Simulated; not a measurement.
# SnS2 monolayer (2H): modes against biaxial strain in the plane of the sheet, part 2 of 2

Wanted: the shifts of the zone-centre modes of SnS2 monolayer (2H) with strain.

DFT PBE, scalar-relativistic, plane waves, PAW; PAW set soft_1.

So far. Step 4 (Tight relaxation): The largest force component left is 0.19 meV/Å, within the tolerances set.

## (5) Zone-centre response at rest

Phonons follow from the second derivative of the energy, found here by linear response.

The modes at rest are the reference of the series.

The input, input.yaml:

```yaml
crystal:
  lattice:
    - [3.6146835412, 0.0, 0.0]
    - [-1.8073417706, 3.1304077733, 0.0]
    - [0.0, 0.0, 30.0]
  atoms:
    - { symbol: Sn, position: [0.3333333333, 0.6666666667, 0.3333333333] }
    - { symbol: S, position: [0.6666666667, 0.3333333333, 0.3871938673] }
    - { symbol: S, position: [0.6666666667, 0.3333333333, 0.2794727994] }
  periodic: [true, true, false]
kpoints:
  mp_grid: { grid: [9, 9, 1] }
hamiltonian:
  xc: pbe
  pseudopotentials: { kind: paw, paw: { folder: soft_1 } }
scf:
  occupations: { method: fixed }
output:
  eigenvalues: true
phonons:
  method: dfpt
```

Command:

```
dft run input.yaml --threads 4 --pin off --max-ram 16384MiB --backend cpu --events-out ev --progress --plain --runs-dir out
```

Numbers of over 12 decimals in the logs are rounded to 6 here.

The log of the run:

```text
[...]
Crystal: 3 atoms, lattice volume = 339.463 Å³
Basis set: ecut = 420 eV, 6569 PW (Γ), exchange–correlation on 50×50×432 points (8 copies of the dense FFT grid, shifted against one another)
Bands: 17, of which v1, the nominal top of the filled ones, is band 13 counted from 1 (12 counted from 0)
Symmetry: 12 space group operations
k-points: 25 of 81 (irreducible under 2 space group operations, time reversal used)
[...]
SCF iter   1: F=—  HF=-7829.347585 eV  |F-HF|=—  |Δ(HF+E_count)|=         —  Δρ=1.86e-2  dr2=2.25e0  ethr=3.10e-3  ⟨swp⟩=8.4  Hψ=2706  notcnv=0  defer=49
[...]
SCF iter  10: F=-7828.700767 eV  HF=-7828.700767 eV  |F-HF|=1.00e-11  |Δ(HF+E_count)|=  6.28e-11  Δρ=4.43e-8  dr2=4.10e-12  ethr=1.00e-12  ⟨swp⟩=22.4  Hψ=5510  notcnv=0
SCF 1 converged in 10 iterations: F = -7828.700767 eV  dr2 = 4.10e-12
[...]
DFPT response loops at Γ: preconditioner auto → none (the input reference at scf.mixing.eps_inf says where Resta's filter doesn't serve); β = 0.50; Broyden in place of MSR1
SCF converged after 10 iterations
Free energy (F): -7828.700767 eV
[...]
Internal energy: -7828.700767 eV  (E = F + TS)
E sigma→0 (E₀):  -7828.700767 eV
Fermi energy:    -6.426501 eV
[...]
--- Band table (eV; the first three rows and the last of 25) ---
  k-point 0: bands = [... 9 lower, -7.1935, -7.1935, -6.4265, -6.4265, -5.3289, -1.8501, -1.3855, -1.3855]
  k-point 1: bands = [... 9 lower, -7.8296, -7.4150, -6.9867, -6.5087, -4.7375, -1.9417, -1.2885, -1.1376]
  k-point 2: bands = [... 9 lower, -8.4810, -7.8958, -7.2976, -6.7036, -4.5493, -2.6619, -0.7500, -0.7299]
  k-point 24: bands = [... 9 lower, -9.6740, -9.6579, -7.7287, -6.8245, -4.6487, -2.8160, -0.8731, -0.1523]
--- Phonons (Γ-DFPT): 4 representative perturbations + reference, on 25 of 81 k-points (Σ response iterations 19) ---
  k mesh reduced under 2 symmetry operations, with k and −k counted as one. Each operation leaves every solved perturbation unchanged. A smaller set is not used because it would not reduce the number of displacements times k-points to solve
  ASR residual: 4.358e-5 → 0.000e0 eV/Å²; symmetrization residual: 1.285e-5 eV/Å²
  ASR residual per site (eV/Å²): 4.36e-5 4.05e-5 4.05e-5
  Γ frequencies (cm⁻¹): -119.26 -119.26 0.00 0.00 0.00 184.60 184.60 334.97 350.07
  non-analytic LO–TO correction: not included (Born effective charges unavailable; polar crystals: no LO–TO splitting at Γ)
```

The job ended after 29 s (4 threads of Arm Neoverse V1, shared host; peak memory 0.98 GiB; 1.8 min of CPU time).

In the SCF lines HF is the Harris–Foulkes energy and dr2 the Hartree energy of the density residual, in eV; the loop may stop once dr2 is under the threshold and the program's other checks hold. Hψ counts applications of the Hamiltonian.

This step gave:

```
sum-rule residual before enforcement                    : 4.36e-5 eV/Å²
point group                                             : -6m2
highest optical mode at the zone centre (no LO-TO term) : 350.1 cm⁻¹
lowest optical zone-centre mode                         : -119.3 cm⁻¹
```

Without the LO-TO term. Patterns of degenerate modes are one choice out of their space. The modes at Γ (shares of kinetic energy by element, %) (negative means imaginary):

```csv
mode,frequency (cm⁻¹),symmetry,Sn %,S %
1,-119.3,E'',0,100
2,-119.3,E'',0,100
3,0.0,acoustic,65,35
4,0.0,acoustic,65,35
5,0.0,acoustic,65,35
6,184.6,E',35,65
7,184.6,E',35,65
8,335.0,A2'',35,65
9,350.1,A1',0,100
```

Displacements in mode 2 (-119.3 cm⁻¹), the largest set to 1:
```
Sn1  0.00  0.00  0.00
S2   0.13 -1.00  0.00
S3  -0.13  1.00  0.00
```

Displacements in mode 9 (350.1 cm⁻¹), the largest set to 1:
```
Sn1  0.00  0.00  0.00
S2   0.00  0.00  1.00
S3   0.00  0.00 -1.00
```

Before it was imposed, the acoustic sum rule was missed by 4.4e-5 eV/Å². Small misses are needed for a sound result but don't prove that mesh and cutoff are converged. The lowest optical mode is imaginary, 119.3i cm⁻¹, so the energy falls along it.

## (6) A member of the series: biaxial strain of +5 % in the plane of the sheet

The cell takes a biaxial strain of +5 % in the plane of the sheet. The cell is held, and the atoms relax in it.

The input, input.yaml:

```yaml
crystal:
  lattice:
    - [3.7954177182, 0.0, 0.0]
    - [-1.8977088591, 3.2869281619, 0.0]
    - [0.0, 0.0, 30.0]
  atoms:
    - { symbol: Sn, position: [0.3333333333, 0.6666666667, 0.3333333333] }
    - { symbol: S, position: [0.6666666667, 0.3333333333, 0.3868684182] }
    - { symbol: S, position: [0.6666666667, 0.3333333333, 0.2797982485] }
  periodic: [true, true, false]
kpoints:
  mp_grid: { grid: [9, 9, 1] }
hamiltonian:
  xc: pbe
  pseudopotentials: { kind: paw, paw: { folder: soft_1 } }
scf:
  occupations: { method: gaussian, width: 0.02 }
output:
  forces: true
  stress: true
  eigenvalues: true
relax:
  adjacent_minimum: "off"
  f_tol: 0.001
  max_steps: 60
```

The log of the run:

```text
[...]
--- Relaxed structure (4 steps of the walk, 3 accepted, 0 SCFs on fresh bases) ---
  F+E_penalty+E_count = -7828.52802910 eV   max|allowed force component| = 1.707e-4 eV/Å
  cell:  # Å, volume = 374.2580 Å³
    - [3.795418, 0.0, 0.0]
    - [-1.897709, 3.286928, 0.0]
    - [0.0, 0.0, 30.0]
  atoms:
    - { symbol: Sn, position: [0.333333, 0.666667, 0.333333] }
    - { symbol: S, position: [0.666667, 0.333333, 0.386822] }
    - { symbol: S, position: [0.666667, 0.333333, 0.279844] }
[key lines of the parts left out:]
SCF converged after 3 iterations
Free energy (F): -7828.528029 eV
Fermi energy:    -6.286608 eV
P = ½ c Tr σ = -4.3636 N/m
```

Run time: 9.3 s. Hardware: 4 threads; peak memory 0.6 GiB.

No atom moved by 0.005 Å in the relaxation.

Numbers from this step:

* gap on the k-mesh: 0.4771 eV
* area per atom: 4.158 Å²

The largest force component left is 0.17 meV/Å.

## (7) Zone-centre modes of the member: biaxial strain of +5 % in the plane of the sheet

The zone-centre modes follow for biaxial strain of +5 % in the plane of the sheet.

input.yaml, the sections that differ from step 6:

```yaml
crystal:
  lattice:
    - [3.7954177182, 0.0, 0.0]
    - [-1.8977088591, 3.2869281619, 0.0]
    - [0.0, 0.0, 30.0]
  atoms:
    - { symbol: Sn, position: [0.3333333333, 0.6666666667, 0.3333333333] }
    - { symbol: S, position: [0.6666666667, 0.3333333333, 0.386822428] }
    - { symbol: S, position: [0.6666666667, 0.3333333333, 0.2798442386] }
  periodic: [true, true, false]
scf:
  occupations: { method: fixed }
output:
  eigenvalues: true
phonons:
  method: dfpt
# kpoints, hamiltonian: as in step 6
# relax: removed
```

The log of the run:

```text
[...]
Crystal: 3 atoms, lattice volume = 374.258 Å³
Basis set: ecut = 420 eV, 7301 PW (Γ), exchange–correlation on 54×54×432 points (8 copies of the dense FFT grid, shifted against one another)
Bands: 17, of which v1, the nominal top of the filled ones, is band 13 counted from 1 (12 counted from 0)
Symmetry: 12 space group operations
k-points: 25 of 81 (irreducible under 2 space group operations, time reversal used)
[...]
SCF iter   1: F=—  HF=-7829.213565 eV  |F-HF|=—  |Δ(HF+E_count)|=         —  Δρ=1.76e-2  dr2=2.49e0  ethr=3.10e-3  ⟨swp⟩=7.5  Hψ=2507  notcnv=0  defer=50
[...]
SCF iter  10: F=-7828.528029 eV  HF=-7828.528029 eV  |F-HF|=1.91e-11  |Δ(HF+E_count)|=  7.91e-11  Δρ=5.63e-8  dr2=1.31e-11  ethr=1.00e-12  ⟨swp⟩=21.6  Hψ=5222  notcnv=0
SCF 1 converged in 10 iterations: F = -7828.528029 eV  dr2 = 1.31e-11
[...]
SCF converged after 10 iterations
Free energy (F): -7828.528029 eV
[...]
Internal energy: -7828.528029 eV  (E = F + TS)
E sigma→0 (E₀):  -7828.528029 eV
Fermi energy:    -6.525424 eV
[...]
--- Band table (eV; the first three rows and the last of 25) ---
  k-point 0: bands = [... 9 lower, -7.5640, -7.5279, -6.7373, -6.7373, -6.0484, -2.6493, -2.0815, -2.0815]
  k-point 1: bands = [... 9 lower, -7.7481, -7.6186, -7.1031, -6.8016, -5.4793, -2.4951, -2.1416, -1.8513]
  k-point 2: bands = [... 9 lower, -8.4535, -8.1525, -7.0906, -6.9558, -5.2191, -2.9783, -1.4904, -1.4300]
  k-point 24: bands = [... 9 lower, -9.5172, -9.4673, -7.7457, -6.7139, -5.0884, -2.9313, -1.4898, -0.8040]
[...]
ASR residual: 1.378e-4 → 0.000e0 eV/Å²; symmetrization residual: 1.370e-5 eV/Å²
  ASR residual per site (eV/Å²): 1.38e-4 5.88e-5 5.88e-5
  Γ frequencies (cm⁻¹): -149.70 -149.70 0.00 0.00 0.00 155.34 155.34 296.24 337.88
[...]
```

The job ended after 29 s (4 threads; peak memory 1.1 GiB).

Numbers from this step:

| Quantity | Value |
| --- | --- |
| sum-rule residual before enforcement | 1.38e-4 eV/Å² |
| highest optical mode at the zone centre (no LO-TO term) | 337.9 cm⁻¹ |
| lowest optical zone-centre mode | -149.7 cm⁻¹ |

Without the LO-TO term. Patterns of degenerate modes are one choice out of their space. The modes at Γ (shares of kinetic energy by element, %) (negative means imaginary):

| mode | frequency (cm⁻¹) | symmetry | Sn % | S % |
| --- | --- | --- | --- | --- |
| 1 | -149.7 | E'' | 0 | 100 |
| 2 | -149.7 | E'' | 0 | 100 |
| 3 | 0.0 | acoustic | 65 | 35 |
| 4 | 0.0 | acoustic | 65 | 35 |
| 5 | 0.0 | acoustic | 65 | 35 |
| 6 | 155.3 | E' | 35 | 65 |
| 7 | 155.3 | E' | 35 | 65 |
| 8 | 296.2 | A2'' | 35 | 65 |
| 9 | 337.9 | A1' | 0 | 100 |

Displacements in mode 2 (-149.7 cm⁻¹), the largest set to 1:
```
Sn1  0.00  0.00  0.00
S2   0.33 -1.00  0.00
S3  -0.33  1.00  0.00
```

Displacements in mode 8 (296.2 cm⁻¹), the largest set to 1:
```
Sn1  0.00  0.00  0.54
S2   0.00  0.00 -1.00
S3   0.00  0.00 -1.00
```

The lowest optical mode is imaginary, 149.7i cm⁻¹, so the energy falls along it, and the highest lies at 337.9 cm⁻¹.

For the highest optical mode at the zone centre (no LO-TO term), step 5 gave 350 cm⁻¹; this run, with strain 5 %, gives 338 cm⁻¹ (-3 %).

## (8) Relaxation of a member: biaxial strain of -3 % in the plane of the sheet

The cell takes a biaxial strain of -3 % in the plane of the sheet. The cell is held, and the atoms relax in it.

The input, input.yaml:

```yaml
crystal:
  lattice:
    - [3.506243035, 0.0, 0.0]
    - [-1.7531215175, 3.0364955402, 0.0]
    - [0.0, 0.0, 30.0]
  atoms:
    - { symbol: Sn, position: [0.3333333333, 0.6666666667, 0.3333333333] }
    - { symbol: S, position: [0.6666666667, 0.3333333333, 0.3874454018] }
    - { symbol: S, position: [0.6666666667, 0.3333333333, 0.2792212649] }
  periodic: [true, true, false]
kpoints:
  mp_grid: { grid: [9, 9, 1] }
hamiltonian:
  xc: pbe
  pseudopotentials: { kind: paw, paw: { folder: soft_1 } }
scf:
  occupations: { method: gaussian, width: 0.02 }
output:
  forces: true
  stress: true
  eigenvalues: true
relax:
  adjacent_minimum: "off"
  f_tol: 0.001
  max_steps: 60
```

The log of the run:

```text
[...]
Crystal: 3 atoms, lattice volume = 319.401 Å³
Basis set: ecut = 420 eV, 6215 PW (Γ), exchange–correlation on 48×48×432 points (8 copies of the dense FFT grid, shifted against one another)
Bands: 17, of which v1, the nominal top of the filled ones, is band 13 counted from 1 (12 counted from 0)
Symmetry: 12 space group operations
[...]
--- Relaxed structure (4 steps of the walk, 3 accepted, 0 SCFs on fresh bases) ---
  F+E_penalty+E_count = -7828.62476556 eV   max|allowed force component| = 2.836e-4 eV/Å
  cell:  # Å, volume = 319.4007 Å³
    - [3.506243, 0.0, 0.0]
    - [-1.753122, 3.036496, 0.0]
    - [0.0, 0.0, 30.0]
  atoms:
    - { symbol: Sn, position: [0.333333, 0.666667, 0.333333] }
    - { symbol: S, position: [0.666667, 0.333333, 0.387595] }
    - { symbol: S, position: [0.666667, 0.333333, 0.279072] }
[key lines of the parts left out:]
SCF converged after 4 iterations
Free energy (F): -7828.624766 eV
Fermi energy:    -5.776376 eV
P = ½ c Tr σ = 3.8399 N/m
```

Elapsed: 8.4 s, on 4 threads; peak memory 0.55 GiB.

Hardly anything moved in the relaxation; the energy changed by under 0.2 meV an atom.

This step gave:

| Item | Value |
| --- | --- |
| gap on the k-mesh | 0.7687 eV |
| area per atom | 3.549 Å² |

The largest force component left is 0.28 meV/Å.

## (9) Zone-centre modes of the member: biaxial strain of -3 % in the plane of the sheet

The zone-centre modes follow for biaxial strain of -3 % in the plane of the sheet.

input.yaml, the sections that differ from step 8:

```yaml
crystal:
  lattice:
    - [3.506243035, 0.0, 0.0]
    - [-1.7531215175, 3.0364955402, 0.0]
    - [0.0, 0.0, 30.0]
  atoms:
    - { symbol: Sn, position: [0.3333333333, 0.6666666667, 0.3333333333] }
    - { symbol: S, position: [0.6666666667, 0.3333333333, 0.3875945044] }
    - { symbol: S, position: [0.6666666667, 0.3333333333, 0.2790721623] }
  periodic: [true, true, false]
scf:
  occupations: { method: fixed }
output:
  eigenvalues: true
phonons:
  method: dfpt
# kpoints, hamiltonian: as in step 8
# relax: removed
```

The log of the run:

```text
[...]
Crystal: 3 atoms, lattice volume = 319.401 Å³
Basis set: ecut = 420 eV, 6215 PW (Γ), exchange–correlation on 48×48×432 points (8 copies of the dense FFT grid, shifted against one another)
Bands: 17, of which v1, the nominal top of the filled ones, is band 13 counted from 1 (12 counted from 0)
Symmetry: 12 space group operations
k-points: 25 of 81 (irreducible under 2 space group operations, time reversal used)
[...]
k-point 2: bands = [... 9 lower, -8.4635, -7.6560, -7.4223, -6.4823, -4.1027, -2.4573, -0.2744, -0.2444]
  k-point 24: bands = [... 9 lower, -9.7678, -9.6950, -7.6877, -6.8877, -4.4069, -2.7252, -0.5074, 0.2294]
  ° read free of the cell's end (the report's vacuum.weakly_bound_levels)
[...]
ASR residual: 1.016e-4 → 0.000e0 eV/Å²; symmetrization residual: 7.761e-6 eV/Å²
  ASR residual per site (eV/Å²): 5.59e-5 1.02e-4 1.02e-4
  Γ frequencies (cm⁻¹): -96.05 -96.05 0.00 0.00 0.00 199.89 199.89 357.42 359.07
[...]
[key lines of the parts left out:]
SCF converged after 10 iterations
Free energy (F): -7828.624766 eV
Fermi energy:    -6.160452 eV
```

Wall time 24 s (4 threads); peak memory 0.94 GiB; 89 s of CPU time.

Numbers from this step:

| Item | Value |
| --- | --- |
| sum-rule residual before enforcement | 1.02e-4 eV/Å² |
| highest optical mode at the zone centre (no LO-TO term) | 359.1 cm⁻¹ |
| lowest optical zone-centre mode | -96.05 cm⁻¹ |

Without the LO-TO term. Patterns of degenerate modes are one choice out of their space. The modes at Γ (shares of kinetic energy by element, %) (negative means imaginary):

```
mode  frequency (cm⁻¹)  symmetry  Sn %  S %
   1             -96.0       E''     0  100
   2             -96.0       E''     0  100
   3               0.0  acoustic    65   35
   4               0.0  acoustic    65   35
   5               0.0  acoustic    65   35
   6             199.9        E'    35   65
   7             199.9        E'    35   65
   8             357.4       A1'     0  100
   9             359.1      A2''    35   65
```

The lowest optical mode is imaginary, 96.0i cm⁻¹, so the energy falls along it, and the highest lies at 359.1 cm⁻¹.

For the highest optical mode at the zone centre (no LO-TO term), step 5 gave 350 cm⁻¹; this run, with strain -3 %, gives 359 cm⁻¹ (+3 %).

## (10) The series together

The members are set side by side, also those not shown above.

Energies are extrapolated to zero smearing, and E0 is that at rest; imaginary frequencies occur in the series; the cell is clamped and the atoms are relaxed. State of the crystal along the series:

```csv
strain (%),E - E0 (meV/atom),gap on mesh (eV)
-3,25.33,0.7687
-2,10.97,0.8091
-1,2.673,0.8366
0,0,0.853
1,2.551,0.8602
2,9.943,0.8481
3,21.81,0.7683
4,37.8,0.6196
5,57.58,0.4771
```

Optical modes are counted from below at rest and tracked from member to member by their patterns, and modes that stay within 0.3 cm⁻¹ of each other stand once; labels, where given, are those at rest; imaginary frequencies occur in the series; the cell is clamped and the atoms are relaxed. Optical modes along the series:

| strain (%) | optical mode 1 E'' (cm⁻¹) | optical mode 2 E' (cm⁻¹) | optical mode 3 A2'' (cm⁻¹) | optical mode 4 A1' (cm⁻¹) |
| --- | --- | --- | --- | --- |
| -3 | -96.05 | 199.9 | 359.1 | 357.4 |
| -2 | -104.3 | 195 | 351 | 355 |
| -1 | -112 | 189.9 | 342.9 | 352.5 |
| 0 | -119.3 | 184.6 | 335 | 350.1 |
| 1 | -126.1 | 179.1 | 327.1 | 347.7 |
| 2 | -132.5 | 173.4 | 319.3 | 345.2 |
| 3 | -138.6 | 167.5 | 311.5 | 342.8 |
| 4 | -144.3 | 161.5 | 303.8 | 340.4 |
| 5 | -149.7 | 155.3 | 296.2 | 337.9 |

Value and slope at zero strain of a cubic (a lower polynomial where under five rows exist) through the rows within 2 % of rest. Slopes at rest:

```
               mode  frequency (cm⁻¹)  shift per percent of strain (cm⁻¹)
  optical mode 2 E'             184.6                               -5.42
optical mode 3 A2''               335                               -7.93
 optical mode 4 A1'             350.1                               -2.42
```

## (11) Summary of results

| Quantity | Value |
| --- | --- |
| members | 9 |
| highest optical mode at the zone centre (no LO-TO term), at rest | 350.1 cm⁻¹ |
| optical mode 2 E', shift per percent | -5.42 cm⁻¹ |
| optical mode 3 A2'', shift per percent | -7.93 cm⁻¹ |
| optical mode 4 A1', shift per percent | -2.42 cm⁻¹ |

In words: The fastest shift in the table of slopes is -7.9 cm⁻¹ for each percent (optical mode 3 A2''). A mode is imaginary at strain (%) -3, -2, -1, 0, 1, 2, 3, 4 and 5, where this structure is not a minimum. These are harmonic frequencies at zero temperature: anharmonic shifts, linewidths and thermal expansion are left out. Spin-orbit coupling is left out, which can matter for the heavy elements here. The starting cell was built on a prototype and not taken from a measurement. Only the zone centre was solved, so an instability at another wavevector cannot show here. In a sheet the LO-TO splitting vanishes at the zone centre, so no such term is missing here.

[Logs are printed without paths, hosts, clocks, repeated set-up lines and the standing remarks that a program may print on its own settings, such as how far it seeks lower states.]

[Hosts, paths, dates, database ids (printed as entryN), source tags and the programs' standing remarks are cut or masked in the printed files.]
